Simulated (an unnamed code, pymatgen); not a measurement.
**Diffraction from Co2Sn2Rh with vacancies on the Rh site 2**

Space group I4/mmm (no. 139), a = 3.2136 Å, c = 15.3604 Å.

```
site  atom  x    y       z
  4e    Sn  0    0  0.3918
  2a    Rh  0    0       0
  4d    Co  0  1/2     1/4
```

The structure is made up (other elements in a known structure type) and was relaxed with DFT (PBEsol) in that symmetry; it need not be stable.

The pattern is calculated, not measured: kinematic powder X-ray diffraction, neutral independent atoms without anomalous dispersion, Lorentz-polarisation factor of an unpolarised beam without monochromator (pymatgen; no thermal factor). The library's third form-factor coefficient of Sn was corrected from 2.118 to 2.78.

Radiation: X-rays of λ = 1 Å; lines of intensity 0.1 or more. Sites are counted in the order of the table. The series: vacancies on the Rh site 2. At x = 0.3 the mixed sites hold 0.7 Rh (multiplicity 2), and the other members scale with x.

Line positions don't change along the series; relative intensities do.

| 2θ (°) | hkl | x = 0 | 0.02 | 0.3 |
| --- | --- | --- | --- | --- |
| 7.46 | 002 | 3.8 | 3.3 | <0.1 |
| 14.96 | 004 | 0.2 | 0.2 | 0.3 |
| 18.29 | 101 | 13.9 | 14.9 | 33.5 |
| 21.17 | 103 | 70.1 | 69.6 | 61.9 |
| 22.52 | 006 | 8.4 | 8.7 | 14.7 |
| 25.42 | 110 | 22.8 | 22.7 | 20.4 |
| 26.02 | 105 | 100.0 | 100.0 | 100.0 |
| 26.53 | 112 | 65.6 | 65.4 | 62.8 |
| 29.63 | 114 | 33.6 | 34.7 | 52.9 |
| 30.19 | 008 | 21.7 | 21.7 | 22.3 |
| 32.03 | 107 | 4.4 | 4.3 | 2.4 |
| 34.22 | 116 | 3.0 | 2.9 | 1.4 |
| 36.26 | 200 | 36.2 | 36.4 | 38.3 |
| 37.07 | 202 | 0.4 | 0.4 | <0.1 |
| 37.99 | 0 0 10 | 2.7 | 2.7 | 2.3 |
| 38.75 | 109 | 4.5 | 4.7 | 8.6 |
| 39.43 | 204 | <0.1 | <0.1 | 0.2 |
| 39.87 | 118 | 5.2 | 5.1 | 3.9 |
| 40.90 | 211 | 2.9 | 3.1 | 6.9 |
| 42.37 | 213 | 18.7 | 18.6 | 16.5 |
| 43.11 | 206 | 4.6 | 4.8 | 8.1 |
| 45.17 | 215 | 37.6 | 37.6 | 37.6 |
| 45.99 | 0 0 12 | 0.9 | 0.9 | 0.7 |
| 46.27 | 1 1 10 | 28.5 | 28.6 | 29.8 |
| 47.88 | 208 | 19.8 | 19.9 | 20.3 |
| 49.15 | 217 | 2.3 | 2.2 | 1.2 |
| 52.22 | 220 | 10.8 | 10.8 | 11.4 |
| 52.83 | 222 | 0.2 | 0.1 | <0.1 |
| 53.27 | 1 1 12 | 0.6 | 0.7 | 1.4 |
| 53.53 | 2 0 10 | 3.7 | 3.7 | 3.2 |
| 53.60 | 1 0 13 | 8.6 | 8.6 | 8.4 |
| 54.11 | 219 | 3.0 | 3.2 | 5.8 |
| 54.22 | 0 0 14 | 1.4 | 1.4 | 2.1 |
| 55.80 | 301 | 0.5 | 0.6 | 1.2 |
| 56.96 | 303 | 3.4 | 3.4 | 3.0 |
| 57.56 | 226 | 1.6 | 1.7 | 2.9 |
| 58.95 | 310 | 3.6 | 3.6 | 3.3 |
| 59.25 | 305 | 7.5 | 7.5 | 7.5 |
| 59.51 | 312 | 9.3 | 9.3 | 8.8 |
| 59.92 | 2 0 12 | 1.4 | 1.4 | 1.0 |

Among lines that reach an intensity of 2 and stay in both lists, at x = 0.3 101 rises most in proportion (13.9 to 33.5) and 116 falls most (3.0 to 1.4). Each list is scaled to its own strongest line, so a change of that line moves all others; ratios of lines are what counts.

**Question.** A further sample has I(101) = 22.16 and I(116) = 2.18. What is x?

The ratio I(101)/I(116) runs 4.671 at 0, 5.181 at 0.02, 23.243 at 0.3. The sample's 10.165 interpolates to 0.146 on a logarithmic scale of the ratio; the value used was 0.15.

The same ends with neutrons of λ = 1.5402 Å (isotropic B of 0.84 Å² (Sn), 0.64 Å² (Rh) and 0.95 Å² (Co)), 2θ from 5° to 75°, the lines of either list (24 at most); a dash means under 0.1:

| 2θ (°) | hkl | x = 0 | 0.3 |
| --- | --- | --- | --- |
| 11.51 | 002 | 11.7 | 3.6 |
| 23.14 | 004 | - | 1.5 |
| 28.34 | 101 | 8.9 | 23.8 |
| 32.87 | 103 | 62.2 | 54.9 |
| 35.01 | 006 | 4.2 | 8.5 |
| 39.62 | 110 | 29.2 | 27.1 |
| 40.58 | 105 | 100.0 | 100.0 |
| 41.39 | 112 | 54.3 | 50.4 |
| 46.38 | 114 | 25.5 | 43.2 |
| 47.29 | 008 | 21.1 | 21.4 |
| 50.30 | 107 | 6.0 | 3.3 |
| 53.89 | 116 | 2.2 | 0.7 |
| 57.27 | 200 | 43.7 | 45.9 |
| 58.63 | 202 | 2.1 | 0.7 |
| 60.18 | 0 0 10 | 5.2 | 4.6 |
| 61.45 | 109 | 5.5 | 11.3 |
| 62.60 | 204 | - | 0.8 |
| 63.35 | 118 | 11.6 | 9.3 |
| 65.12 | 211 | 3.4 | 9.3 |
| 67.64 | 213 | 32.2 | 28.3 |
| 68.92 | 206 | 4.5 | 9.2 |
| 72.54 | 215 | 68.8 | 68.6 |
| 73.93 | 1 0 11 | 0.2 | - |
| 73.97 | 0 0 12 | 1.3 | 0.9 |

Wall times in the study that this comes from, which may hold more runs than are used here (Co2Sn2Rh), all on 4 threads of Arm Neoverse V1, shared host:

| program | run | level | atoms | k-mesh | cutoff | runs | wall time |
| --- | --- | --- | --- | --- | --- | --- | --- |
| pymatgen | X-ray powder pattern | – | – | – | – | 4 | 1.4 to 1.5 s each |
| pymatgen | neutron powder pattern | – | – | – | – | 2 | 1.4 s each |
| unnamed code | cell relaxation | PBEsol, spin-polarised | 5 | 9×9×9 | 420 eV | 1 | 5 min |

[Logs are printed without paths, hosts, clocks, repeated set-up lines and the standing remarks that a program may print on its own settings, such as how far it seeks lower states.]

[A formula made up here can match a known compound.]
